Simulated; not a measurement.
## The gap of NaScSe2 (I-III-VI2 or I-V-VI2 ordering, started on the rocksalt lattice) (I4_1/amd): a ladder of methods and an error budget

Aim: a best estimate of the quasiparticle gap of NaScSe2 (I-III-VI2 or I-V-VI2 ordering, started on the rocksalt lattice) (I4_1/amd), with each correction and its cost laid out.

Method: density functionals, hybrids, G0W0, plane waves, PAW.

Report form: the programs' logs are mostly left out.

The structure was built from a prototype and need not be the compound's stable phase.

## Step 1: The structure

Symmetry: I4_1/amd, No. 141, tetragonal system. The conventional cell has a = 5.893 Å, b = 5.893 Å, c = 11.785 Å, α = 90.00°, β = 90.00°, γ = 90.00°. Na has 6 Se at 2.95 Å nearest. Nearest to Se lie 3 Na at 2.95 Å and 3 Sc at 2.95 Å. Nearest to Sc lie 6 Se at 2.95 Å. It derives from Na1Sc1Se2. Farther neighbours and most contacts between anions are not listed.

The start is a generated structure, not a measured one. The default PAW set here is soft_2. Its files were made with PBE.

## Step 2: Relaxing the structure

Gaps follow bond lengths, so the structure is brought to rest first.

This step: DFT, PBE, plane waves, PAW.

Input file input.yaml:

```yaml
crystal:
  lattice:
    - [-2.9462985, 2.9462985, 5.892597]
    - [2.9462985, -2.9462985, 5.892597]
    - [2.9462985, 2.9462985, -5.892597]
  atoms:
    - { symbol: Na, position: [0.75, 0.25, 0.5] }
    - { symbol: Se, position: [0.5, 0.0, 0.5] }
    - { symbol: Na, position: [0.0, 0.0, 0.0] }
    - { symbol: Se, position: [0.75, 0.75, 0.0] }
    - { symbol: Sc, position: [0.25, 0.75, 0.5] }
    - { symbol: Se, position: [0.0, 0.5, 0.5] }
    - { symbol: Sc, position: [0.5, 0.5, 0.0] }
    - { symbol: Se, position: [0.25, 0.25, 0.0] }
kpoints:
  mp_grid: { grid: [6, 6, 6] }
hamiltonian:
  xc: pbe
scf:
  occupations: { method: fermi_dirac, width: 0.02 }
relax:
  f_tol: 0.01
  max_steps: 100
  cell: {}
```

Command:

```sh
> dft run input.yaml --threads 4 --pin off --max-ram 17510MiB --backend cpu --events-out ev --progress --plain --runs-dir out
```

Elapsed: 37 s, on 4 threads of Arm Neoverse V1, shared host; peak memory 0.83 GiB.

Step by step:

```csv
step,energy less that of the first step (eV),largest force component (eV/Å),pressure (GPa),volume (Å³)
1,0.0000,1.1492,-6.37,204.61
2,-1.0144,0.0299,-0.02,182.65
3,-1.0426,0.0569,-0.14,182.67
4,-1.0512,0.0193,0.13,182.81
5,-1.0514,0.0003,-0.02,183.26
6*,-1.0499,0.0002,-0.02,183.26
```

Relaxation steps marked * repeat the geometry before them on a plane-wave basis chosen anew for their cell, so energy and pressure can jump there.

The run keeps the 16 symmetry operations that it works with, so distortions that break them were not tested.

```csv
"conventional cell, symmetrised",before,after,change
a (Å),5.893,5.618,-4.7 %
b (Å),5.893,5.618,-4.7 %
c (Å),11.785,11.613,-1.5 %
volume (Å³/atom),25.58,22.91,-10.4 %
```

The atoms that moved most (Å, as changes of fractional coordinates times the final cell):

```csv
atom,dx,dy,dz,length
Se4,0.000,0.000,-0.227,0.227
Se2,0.000,0.000,-0.227,0.227
Se6,0.000,0.000,0.227,0.227
Se8,0.000,0.000,0.227,0.227
```

## Step 3: PBE bands

The cheap functional maps the bands first; the places of the edges decide which points the dearer methods must see.

Input file input.yaml:

```yaml
crystal:
  lattice:
    - [-2.8089257967, 2.8089257967, 5.8067233058]
    - [2.8089257967, -2.8089257967, 5.8067233058]
    - [2.8089257967, 2.8089257967, -5.8067233058]
  atoms:
    - { symbol: Na, position: [0.75, 0.25, 0.5] }
    - { symbol: Se, position: [0.4804907752, -0.0195092248, 0.5] }
    - { symbol: Na, position: [0.0, 0.0, 0.0] }
    - { symbol: Se, position: [0.7304907752, 0.7304907752, 0.0] }
    - { symbol: Sc, position: [0.25, 0.75, 0.5] }
    - { symbol: Se, position: [0.0195092248, 0.5195092248, 0.5] }
    - { symbol: Sc, position: [0.5, 0.5, 0.0] }
    - { symbol: Se, position: [0.2695092248, 0.2695092248, 0.0] }
kpoints:
  mp_grid: { grid: [6, 6, 6] }
  band_path:
    path:
      - [[0.0, 0.0, 0.0], [0.0, 0.0, 0.5], [0.25, 0.25, 0.25], [0.0, 0.5, 0.0], [0.0, 0.0, 0.0], [0.5, 0.5, -0.5], [0.3125, 0.6875, -0.3125]]
      - [[-0.3125, 0.3125, 0.3125], [0.0, 0.0, 0.0]]
      - [[0.0, 0.0, 0.5], [-0.125, 0.125, 0.5]]
      - [[0.5, 0.5, -0.125], [0.5, 0.5, -0.5]]
    npoints: 10
hamiltonian:
  xc: pbe
scf:
  occupations: { method: fermi_dirac, width: 0.02 }
  n_extra_bands: 6
output:
  eigenvalues: true
  forces: true
  stress: true
  write_density: true
  write_potential: true
  elf: true
  volumetric_format: npy
```

It took 16 s on 4 threads; peak memory 0.94 GiB.

Numbers from this step:

* pressure: -0.01674 GPa
* filled bands: 52
* gap: 1.146 eV
* valence top at: Γ
* conduction bottom at: Γ
* least direct gap: 1.146 eV

The gap is direct, at Γ.

Electronic bands along the path, in eV, zero at the top of the highest nominally filled band:

```csv
point,band 49,band 50,band 51,band 52,band 53,band 54,band 55,band 56
Γ,-0.97,-0.02,-0.02,0.00,1.15,1.96,1.97,1.97
halfway,-1.52,-0.84,-0.59,-0.50,1.91,2.13,2.15,2.26
X,-1.49,-1.49,-0.26,-0.26,2.30,2.30,2.65,2.65
halfway,-1.29,-1.29,-0.29,-0.29,2.33,2.33,2.58,2.58
P,-1.16,-1.16,-0.33,-0.33,2.39,2.39,2.48,2.48
halfway,-1.42,-0.75,-0.69,-0.62,1.97,2.30,2.37,2.47
N,-1.51,-1.03,-0.95,-0.51,1.82,2.15,2.30,2.33
halfway,-1.25,-1.17,-0.42,-0.27,1.76,1.90,2.03,2.23
Γ,-0.97,-0.02,-0.02,0.00,1.15,1.96,1.97,1.97
halfway,-0.93,-0.82,-0.36,-0.36,1.26,1.83,2.00,2.00
M,-1.20,-1.20,-0.65,-0.65,1.53,1.53,1.82,1.82
halfway,-1.14,-0.94,-0.86,-0.79,1.48,1.71,1.85,2.11
S,-1.08,-0.98,-0.95,-0.93,1.55,2.10,2.27,2.42
jump to S0,-1.08,-0.98,-0.95,-0.93,1.55,2.10,2.27,2.42
halfway,-1.26,-1.20,-0.44,-0.40,1.78,2.08,2.22,2.23
Γ,-0.97,-0.02,-0.02,0.00,1.15,1.96,1.97,1.97
jump to X,-1.49,-1.49,-0.26,-0.26,2.30,2.30,2.65,2.65
halfway,-1.48,-1.48,-0.30,-0.30,2.26,2.26,2.62,2.62
R,-1.44,-1.44,-0.39,-0.39,2.14,2.14,2.54,2.54
jump to G,-1.44,-1.44,-0.39,-0.39,2.14,2.14,2.54,2.54
halfway,-1.14,-1.14,-0.71,-0.71,1.67,1.67,2.05,2.05
M,-1.20,-1.20,-0.65,-0.65,1.53,1.53,1.82,1.82
```

Electrostatic potential energy in the ac plane of the conventional cell at fractional y = 0.000, with atoms of Na and Se and Sc within 0.2 Å of it. With pseudopotentials it is smooth inside the atoms' cores, unlike the true potential.

Ten even steps from '_' (-54 eV) to '@' (11 eV), each cell a mean:
```
..==%%@@@@%%****##**##@@@@@@##::
%%%%@@@@@@@@@@%%%%%%@@@@@@@@@@%%
@@@@@@@@@@@@@@@@@@@@@@@@@@@@@@@@
@@@@@@@@@@@@@@@@@@@@@@@@@@@@@@@@
####@@@@@@@@%%****##@@@@@@@@%%##
######@@@@@@**____--%%@@@@%%**##
%%##**@@@@@@##::..==%%@@@@##**%%
##**%%@@@@@@@@%%%%%%@@@@@@%%##**
%%%%@@@@@@@@@@@@@@@@@@@@@@@@@@%%
%%%%@@@@@@@@@@@@@@@@@@@@@@@@@@%%
==++##@@@@@@%%######@@@@@@%%**==
__..**%%@@%%**########@@@@##--__
__::**%%@@##**%%%%##**%%@@##==..
**##%%@@@@%%##**##**##@@@@%%##**
%%@@@@@@@@@@@@%%%%%%@@@@@@@@@@@@
##%%@@@@@@@@@@%%%%%%@@@@@@@@%%##
##**##@@@@%%**==--++##@@@@%%**##
%%##**%%@@##--____..**%%@@##**%%
##**##@@@@##==..__::**%%@@%%####
%%%%@@@@@@%%##****##%%@@@@@@@@%%
@@@@@@@@@@@@@@%%%%@@@@@@@@@@@@@@
@@@@@@@@@@@@%%####%%@@@@@@@@@@@@
**##@@@@@@%%**####**##@@@@@@%%**
__--%%@@@@##**%%%%##**@@@@@@**__
```
Columns run along a (5.6 Å; values clipped at the 3rd and 97th percentile), rows up along c (11.6 Å), edges of the conventional cell, whose origin can differ from the input's. Atoms in or near the plane, at fractional coordinates: Na at (0.50, 0.75), Se at (0.50, 0.48), Na at (0.00, 0.00), Se at (0.00, 0.73), Sc at (0.50, 0.25), Se at (0.50, 0.02), Sc at (0.00, 0.50), Se at (0.00, 0.27).

ELF in the ac plane of the conventional cell at fractional y = 0.000, with atoms of Na and Se and Sc within 0.2 Å of it. It is the smooth field of the valence electrons, not physical close to the nuclei.

Ten even steps from '0' (0.03) to '9' (0.81), each cell a mean:
```
5621799879993056
3200489999862013
1100024555310011
7763000000002467
9997202554005899
5899305546217996
2699405656217984
7998400332017998
9985200111014789
4321136777521223
7621489999962147
3862699658983385
5852798326984277
6411589878973025
5532258898742245
9985212343113789
5898314776216986
2699438538627983
7898327758516998
9985102564103799
5531235555421245
0001589999973000
5401799658994025
4621798326994055
```
Columns run along a (5.6 Å), rows up along c (11.6 Å), edges of the conventional cell, whose origin can differ from the input's. Atoms in or near the plane, at fractional coordinates: Na at (0.50, 0.75), Se at (0.50, 0.48), Na at (0.00, 0.00), Se at (0.00, 0.73), Sc at (0.50, 0.25), Se at (0.50, 0.02), Sc at (0.00, 0.50), Se at (0.00, 0.27).

## Step 4: PBE+SOC

The many-body steps leave out spin-orbit coupling, so its effect is taken from a two-component run, with twice the bands.

This step: DFT, PBE with spin-orbit coupling, plane waves, PAW.

input.yaml, the sections that differ from step 3:

```yaml
kpoints:
  mp_grid: { grid: [6, 6, 6] }
  band_path:
    path:
      - [0.0, 0.0, 0.0]
      - [0.0, 0.0, 0.5]
      - [0.25, 0.25, 0.25]
      - [0.0, 0.5, 0.0]
      - [0.5, 0.5, -0.5]
      - [0.3125, 0.6875, -0.3125]
      - [-0.3125, 0.3125, 0.3125]
      - [-0.125, 0.125, 0.5]
    npoints: 1
scf:
  occupations: { method: fermi_dirac, width: 0.02 }
  n_extra_bands: 12
magnetization:
  noncollinear: true
  spin_orbit: true
# crystal, hamiltonian, output: as in step 3
```

Run time: 83 s. Hardware: 4 threads; peak memory 2.1 GiB; 5.4 min of CPU time.

This step gave:

```
pressure             : -0.009766 GPa
gap                  : 1.015 eV
valence top at       : Γ
conduction bottom at : Γ
least direct gap     : 1.015 eV
```

The gap stands −0.13 eV against PBE.

## Step 5: HSE06

The screened hybrid is the usual rung above semilocal functionals: a quarter of exact exchange, cut off beyond a few ångström.

This step: DFT, HSE06, plane waves, PAW.

input.yaml, as its differences from that of step 4:

```diff
@@ -15,3 +15,3 @@
 kpoints:
-  mp_grid: { grid: [6, 6, 6] }
+  mp_grid: { grid: [4, 4, 4] }
   band_path:
@@ -28,16 +28,7 @@
 hamiltonian:
-  xc: pbe
+  xc: hse06
 scf:
-  occupations: { method: fermi_dirac, width: 0.02 }
-  n_extra_bands: 12
-magnetization:
-  noncollinear: true
-  spin_orbit: true
+  occupations: { method: fixed }
+  n_extra_bands: 6
 output:
   eigenvalues: true
-  forces: true
-  stress: true
-  write_density: true
-  write_potential: true
-  elf: true
-  volumetric_format: npy
```

Elapsed: 3.4 min, on 4 threads; peak memory 4.4 GiB; 12 min of CPU time.

This step gave:

- gap: 2.072 eV
- valence top at: Γ
- conduction bottom at: Γ
- least direct gap: 2.072 eV

The gap stands +0.93 eV against PBE.

## Step 6: G0W0, 4×4×4 mesh, 138 empty bands, screening to 48 eV

Now the one-shot GW correction: screening in the RPA, then the self-energy of the levels asked for.

This step: G0W0 on PBE, plane waves, PAW.

input.yaml, as its differences from that of step 5:

```diff
@@ -16,19 +16,11 @@
   mp_grid: { grid: [4, 4, 4] }
-  band_path:
-    path:
-      - [0.0, 0.0, 0.0]
-      - [0.0, 0.0, 0.5]
-      - [0.25, 0.25, 0.25]
-      - [0.0, 0.5, 0.0]
-      - [0.5, 0.5, -0.5]
-      - [0.3125, 0.6875, -0.3125]
-      - [-0.3125, 0.3125, 0.3125]
-      - [-0.125, 0.125, 0.5]
-    npoints: 1
 hamiltonian:
-  xc: hse06
+  xc: pbe
 scf:
   occupations: { method: fixed }
-  n_extra_bands: 6
-output:
-  eigenvalues: true
+gw:
+  n_empty_bands: 138
+  ecut_chi: 48
+  qp_bands: [v2, c2]
+  qp_kpoints: band_edges
+  screening: { model: contour_deformation }
```

Elapsed: 1.9 min, on 4 threads; peak memory 0.89 GiB.

Numbers from this step:

| Item | Value |
| --- | --- |
| bands summed | 190 |
| RPA ε∞ on this mesh (eigenvalues) | 7.399, 8.346, 8.346 |
| plane waves in the screening matrix | 131 |
| G0W0 gap on the mesh | 2.358 eV |
| k of the valence top | 0, 0, 0 |
| k of the conduction bottom | 0, 0, 0 |
| starting gap on the mesh | 1.142 eV |
| least direct G0W0 gap on the computed points | 2.358 eV |

The gap on the mesh goes from 1.14 eV to 2.36 eV, a correction of +1.22 eV. Between the two edge states, bare exchange in place of the xc potential would open the gap by 8.50 eV, and correlation takes back 7.29 eV.

## Step 7: G0W0, 4×4×4 mesh, 547 empty bands, screening to 120 eV

Another rung: the empty bands reach about as high as the screening cutoff, so the two stay in balance.

input.yaml, as its differences from that of step 6:

```diff
@@ -21,4 +21,4 @@
 gw:
-  n_empty_bands: 138
-  ecut_chi: 48
+  n_empty_bands: 547
+  ecut_chi: 120.0
   qp_bands: [v2, c2]
```

The job ended after 17 min (4 threads; peak memory 2.9 GiB; 64 min of CPU time).

This step gave:

| Property | Result |
| --- | --- |
| bands summed | 599 |
| RPA ε∞ on this mesh (eigenvalues) | 7.269, 8.191, 8.191 |
| plane waves in the screening matrix | 543 |
| q-points in the mesh | 64 |
| G0W0 gap on the mesh | 2.523 eV |
| k of the valence top | 0, 0, 0 |
| k of the conduction bottom | 0, 0, 0 |
| starting gap on the mesh | 1.142 eV |
| Z at the valence top | 0.7481 |
| Z at the conduction bottom | 0.7138 |
| least direct G0W0 gap on the computed points | 2.523 eV |

Against the run with 4×4×4 mesh, 138 empty bands, screening to 48 eV, the gap moves by +0.17 eV.

Limits: finite bands, cutoff and mesh; no spin-orbit coupling. v1 is the top filled band, c1 the lowest empty one. The levels before and after the correction (eV, zero at the valence-band top of each column):

```csv
,conduction bottom,valence top
Kohn-Sham,1.14,0.00
G0W0,2.52,0.00
```

```csv
,level,occupation,energy (eV)
Kohn-Sham,Γ v2,2,-0.017
Kohn-Sham,Γ v1,2,0.000
Kohn-Sham,Γ c1,0,1.142
Kohn-Sham,Γ c2,0,1.951
G0W0,Γ v2,2,-0.002
G0W0,Γ v1,2,0.000
G0W0,Γ c1,0,2.523
G0W0,Γ c2,0,3.516
```

The parts of the quasiparticle energy at the two band edges (eV; QP = start + Σx + Σc − Vxc):

```csv
run,edge,start,Σx,Σc,Vxc,Z,QP
190 bands,valence top,7.05,-17.51,2.08,-15.29,0.75,6.91
190 bands,conduction bottom,8.20,-8.62,-5.21,-14.90,0.72,9.27
599 bands,valence top,7.05,-17.51,1.57,-15.29,0.75,6.40
599 bands,conduction bottom,8.20,-8.62,-5.55,-14.90,0.71,8.93
```

## Step 8: The ladder

Times are wall times on 4 threads of Arm Neoverse V1, shared host. The host was busy with other work, so they are no guide to cost. G0W0 rows are gaps on the mesh, lowered by the amount that the mesh misses the start's edges, a rough step that assumes the same correction there.

```csv
level,gap (eV),least direct gap (eV),time
PBE,1.15,1.15,16 s
PBE+SOC,1.02,1.02,83 s
HSE06,2.07,2.07,3.4 min
G0W0@PBE (138 empty bands),2.36,-,1.9 min
G0W0@PBE (547 empty bands),2.52,-,17 min
```

## Step 9: Adding up the best estimate

```csv
term,eV,running total (eV)
"G0W0 on the mesh, top rung",2.523,2.523
"to the limit, by a line in one over the bands through the two top rungs",+0.077,2.600
"spin-orbit change, from PBE",−0.131,2.469
```

## Step 10: Summary of results

```json
{
 "PBE gap": "1.15 eV, direct",
 "HSE06": "2.07 eV",
 "G0W0, top rung on the mesh": "2.52 eV",
 "best estimate, G0W0@PBE with spin-orbit change": "2.47 eV",
 "GW settings of the top rung": "4×4×4 mesh, 547 empty bands, screening to 120 eV",
 "known limits": "one-shot GW, static lattice; one k mesh, untested"
}
```

The best estimate for G0W0@PBE is 2.47 eV, direct on the mesh, against 1.02 eV at the start (both with spin-orbit coupling). The limit rests on the two highest rungs, unchecked by another pair. Among the functionals HSE06 comes nearest: −0.53 eV from the estimate without its spin-orbit term (2.60 eV). All runs took 25 min, 77 % of it in G0W0.

[Paths, hosts, dates, memory and timing lines, banners, echoed tables and standing remarks are left out of the program output.]

[Logs are printed without paths, hosts, clocks, repeated set-up lines and the standing remarks that a program may print on its own settings, such as how far it seeks lower states.]

[Runs of the session that timed out or met a known fault of the program may be left out.]

[Cells called generated may have been cut or substituted from an entry of the Crystallography Open Database or the Materials Project.]

[Hosts, paths, dates, database ids (printed as entryN), source tags and the programs' standing remarks are cut or masked in the printed files.]
